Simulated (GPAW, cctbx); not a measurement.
# SrTi: deformation density and structure factors from DFT

Aim: compute the bonding part of the density of SrTi, find which reflections carry it, and see how it biases an ordinary refinement.

The cell comes from substitution in a known structure type and wasn't matched to any measured phase. All numbers below are calculated.

## Step 1: Find the equilibrium geometry

The density hangs on the geometry, so cell and atoms are relaxed first, with the symmetry held. The cutoff is set higher than for the density because stress converges slowly with plane waves.

Settings: GPAW 26.7.0, PBE, 570 eV, 5×4×4 k-points (along the axes of the calculation cell), Fermi–Dirac width 0.1 eV, BFGS to 0.03 eV/Å.

```text
cell
1.0
     0.000000000    0.000000000    4.201000000
    -4.855000000    0.000000000    0.000000000
     2.427500000   -5.892000000    0.000000000
Sr Ti
2 2
Direct
0.750000000 0.864800000 0.729600000
0.250000000 0.135200000 0.270400000
0.750000000 0.574800000 0.149600000
0.250000000 0.425200000 0.850400000
```

```console
$ OMP_NUM_THREADS=1 mpirun -n 4 gpaw python run.py > gpaw.log
```

```text
BFGS:    0      -13.263725        0.917282
BFGS:    1      -13.301020        0.874627
BFGS:    2      -13.622366        0.510678
BFGS:    3      -13.797641        0.396998
...
BFGS:   32      -14.309735        0.182355
BFGS:   33      -14.315369        0.092276
BFGS:   34      -14.317078        0.026044
cell  4.5626 3.4778 8.3080  102.08 90.00 90.00
volume 128.909 A^3, largest force 0.019 eV/A, largest stress 0.06 GPa
```

The cell moved far, while the k-mesh and basis were chosen for the start, so the final shape may be somewhat biased.

After 34 steps the volume has changed by +7.3 % and the energy by -1.053 eV; the largest stress left is 0.06 GPa. It took 6.9 min on 4 cores of Intel(R) Xeon(R) 6975P-C (Granite Rapids) (shared host), peak memory 1.5 GiB.

Relaxed structure: Cmcm (no. 63), a = 3.4778 Å, b = 16.2479 Å, c = 4.5626 Å, α = 90.00°, β = 90.00°, γ = 90.00°.

| atom | mult. | x | y | z |
| --- | --- | --- | --- | --- |
| Sr1 | 4 | 1/2 | 0.6532 | 3/4 |
| Ti1 | 4 | 1/2 | 0.9700 | 3/4 |

## Step 2: The all-electron density

X-rays see the whole electron density, so the PAW density is rebuilt with its core regions. Subtracting spherical free atoms from the same code cancels the cores and leaves the deformation density Δρ, the part due to bonding.

Settings: PBE, 450 eV, 7×5×7 k-points (along the axes of the calculation cell), Fermi–Dirac width 0.1 eV; primitive cell of 4 atoms.

```console
$ OMP_NUM_THREADS=1 mpirun -n 4 gpaw python run.py > gpaw.log
```

```text
|iter:   1|       0s |  -15.659792 | +0.13 |       |
|iter:   2|       3s |  -14.842171 | -0.85 | -1.10 |
|iter:   3|       5s |  -14.368200 | -1.50 | -1.25 |
...
|iter:   9|      18s |  -14.156009c| -5.77 | -3.70 |
|iter:  10|      20s |  -14.156017c| -6.58 | -4.14c|
|iter:  11|      23s |  -14.156015c| -7.59c| -4.93c|
```

```text
gpts.py:43: UserWarning: Initial realspace grid (18,24,42) inconsistent with symmetries.
gpts.py:43: UserWarning: Initial realspace grid (18,24,42) inconsistent with symmetries.
gpts.py:43: UserWarning: Initial realspace grid (18,24,42) inconsistent with symmetries.
gpts.py:43: UserWarning: Initial realspace grid (18,24,42) inconsistent with symmetries.
gpts.py:70: UserWarning: Using symmetrized grid: (42,24,42).
gpts.py:70: UserWarning: Using symmetrized grid: (42,24,42).
gpts.py:70: UserWarning: Using symmetrized grid: (42,24,42).
gpts.py:70: UserWarning: Using symmetrized grid: (42,24,42).
grid (84, 48, 84)  electrons 120.000  moved by bonding 0.872 e
deformation density beyond 0.5 A of the nuclei: max 0.181, min -0.212 e/A^3
atom        x       y       z   Voronoi charge  moment
Sr1    0.1531  0.2500  0.3063      0.113       0.00
Sr2    0.8469  0.7500  0.6937      0.113       0.00
Ti3    0.4700  0.2500  0.9400     -0.113       0.00
Ti4    0.5300  0.7500  0.0600     -0.113       0.00
mean inner potential of superposed free atoms 15.302 V
total magnetic moment 0.000 muB
```

Deformation density in a plane through the shortest contact of the Ti atom at the origin, in 0.01 e/Å³ (clipped at ±99); x from -1.6 to 4.1 Å, y from 2.4 down to -2.4 Å:

```text
 11   3   0   1   1   1   0  -1  -1  -1   0   0   1   1   1   0
  .   3   4   3   3   2   2   1   1   0   0   0   1   1   1   0
  .  17  10   5   4   3   3   3   2   1   0   0   0   1   1   0
  2   9   8   6   4   3   4   4   3   2   0  -1  -1   0   0   0
  4   6   6   6   3   3   4   4   5   5   2   2   1  -1   0   1
  4   6  10  15   .  -2   3   5   7  12   4   .   7   2   2   2
  4   5   8   6   .   .  11   7   7  11   .   .   6   8   5   4
  2   2   2   7   .   4  12   7   5   3  -2   .  15  10   6   4
  1   0  -1   1   2   2   5   5   4   4   3   3   6   6   6   4
  0   0   0  -1  -1   0   2   3   4   4   3   4   6   8   9   2
  0   1   1   0   0   0   1   2   3   3   3   4   5  10  17   .
  0   1   1   1   0   0   0   1   1   2   2   3   3   4   3   .
  0   1   1   1   0   0  -1  -1  -1   0   1   1   1   0   3  11
```

Atoms in or within 0.15 Å of the plane: Ti (0.0, 0.0), Ti (2.5, 0.0) Å. Dots mark points within about 0.45 Å of a nucleus; large values next to them are atomic features.

Ti gains most (-0.11 e) and Sr loses most (+0.11 e), as electronegativity suggests. Along the shortest contact from the Ti atom at the map's origin, Ti–Ti at 2.48 Å, Δρ is +0.06 e/Å³ at the midpoint and highest, +0.13, 0.56 Å from Ti (points within 0.5 Å of a nucleus left out): little piles up between the atoms, as is usual in a metallic crystal, which this run finds. Point values carry grid noise of about 0.01 e/Å³. The run needed 11 iterations, 31 s.

## Step 3: From the density to structure factors

The Fourier components of Δρ, added to those of the free atoms, give the static X-ray structure factors; the Mott–Bethe relation turns them into the Fourier components V of the potential that fast electrons feel.

```text
static structure factors of the conventional cell: F in electrons, V (Mott-Bethe) in volts
   h  k  l      d  |F| table  |F| free   |F| DFT   change   |V| free  |V| DFT  change %
   0  2  0  8.1240    27.062    27.125    27.853    0.728     2.390    1.536    -35.7
   0  4  0  4.0620    47.308    47.446    47.185   -0.261     1.156    1.232      6.6
   0  2  1  3.9781    97.540    97.732    98.033    0.301     3.503    3.418     -2.4
   1  1  0  3.4008     4.157     4.290     3.836   -0.454     0.789    0.696    -11.8
   0  4  1  3.0339   128.908   128.828   128.288   -0.539     4.945    5.033      1.8
   1  3  0  2.9264   178.244   178.109   178.363    0.254     6.589    6.550     -0.6
   1  1  1  2.7267   113.227   113.162   113.267    0.105     3.707    3.693     -0.4
   0  6  0  2.7080   135.180   135.062   135.436    0.374     4.572    4.523     -1.1
   1  3  1  2.4633    64.323    64.189    63.896   -0.294     2.296    2.328      1.4
   1  5  0  2.3744    25.279    25.159    24.814   -0.345     1.155    1.190      3.0
   0  6  1  2.3287   113.782   113.554   113.206   -0.347     3.879    3.912      0.9
   0  0  2  2.2813   178.587   178.307   177.545   -0.762     5.708    5.779      1.2
   0  2  2  2.1963    16.661    16.498    15.463   -1.034     1.086    1.175      8.2
   1  5  1  2.1062    64.728    64.822    64.980    0.158     1.201    1.188     -1.0
```

The largest X-ray change is -1.03 e on 022, 6.3 % of |F|. For electrons V goes as (Z − F)/g², so a change of F counts against Z − F, which is small at low angle and wherever the atoms' terms cancel: |V| of 020 moves by -35.7 % (2.39 to 1.54 V) against +2.7 % in |F|. The last three rows still change by up to 1.03 e; the table stops while the angles are still low. The tabulated Hartree–Fock atoms differ from the free DFT atoms by up to 0.28 e, so the choice of reference atom matters too.

## Step 4: Which functional?

The same geometry is run with other functionals, to see whether the bonding signal is larger than the spread between approximations. Free atoms are LDA for LDA and PBE otherwise; meta-GGAs and hybrids keep PBE cores. Any other changed setting is in the row's label.

| run | ΔF 002 (e) | ΔF 020 (e) | ΔF 041 (e) | q(Ti) (e) | moved (e) | time |
| --- | --- | --- | --- | --- | --- | --- |
| PBE | -0.762 | +0.728 | -0.539 | -0.113 | 0.872 | 31 s |
| LDA | -0.735 | +0.735 | -0.455 | -0.114 | 0.828 | 31 s |
| r2SCAN | -0.849 | +0.726 | -0.731 | -0.123 | 1.004 | 94 s |

At the base's settings ΔF(002) spans -0.849 to -0.735 e, a spread of 15 % of the PBE value; over the three listed reflections the spread is at most 51 %, so the sign holds and the size hangs on the functional. Times are from shared hosts.

## Step 5: Refining ordinary atoms against data with bonding

Routine crystallography fits spherical atoms. To see the bias, intensities are simulated from tabulated atoms plus the DFT change ΔF, so that bonding alone can misfit (5896 reflections of the full sphere, merged to the counts below, to 0.45 Å, 1 % proportional noise plus counting noise, assumed isotropic U as listed, Δρ smeared by the mean U) and refined with cctbx over different ranges.

```
                    range  data      R1  GooF  U Sr1 (true 0.0042)  U Ti1 (true 0.0051)  largest shift (Å)  Δρ max, min (e/Å³)
                 all data   877  0.0044  1.00               0.0042               0.0051             0.0000         0.32, -0.25
 low resolution, d > 0.84   152  0.0040  1.26               0.0043               0.0052             0.0003         0.17, -0.14
     high order, d < 0.75   668  0.0046  0.92               0.0042               0.0051             0.0000         0.19, -0.22
occupancies free, d > 0.7   250  0.0039  1.14               0.0042               0.0051             0.0003         0.22, -0.14
```

With all data GooF is 1.00, so at this noise the bonding hardly shows; the top residual peak lies 0.45 Å from Ti and 2.05 Å from Ti. No U is off by more than 3 s.u. at low resolution. With Sr1 held at 1 and the scale free, the other occupancies refine to Ti1 0.999(0.001), within three s.u. of full.

## Step 6: Answer

Bonding moves 0.87 e in the primitive cell of SrTi and changes the structure factors of the conventional cell in the table above by at most 1.03 e (022, 6.3 %), and among reflections above 2 % of the strongest by up to 10.6 % (110). The shortest bond, Ti–Ti, has Δρ = +0.06 e/Å³ at its midpoint, with no localised bond charge. At the base's settings ΔF(002) spans -0.849 to -0.735 e, a spread of 15 % of the PBE value; over the three listed reflections the spread is at most 51 %, so the sign holds and the size hangs on the functional. With all data GooF is 1.00, so at this noise the bonding hardly shows. Limits: static density, frozen cores, no spin–orbit coupling.

[Outputs are excerpts: Python notices, other lines and further rows are left out; steps that failed or that the build refused (PBEsol, TPSS) are not shown.]

[Logs are printed without paths, hosts, clocks, repeated set-up lines and the standing remarks that a program may print on its own settings, such as how far it seeks lower states.]
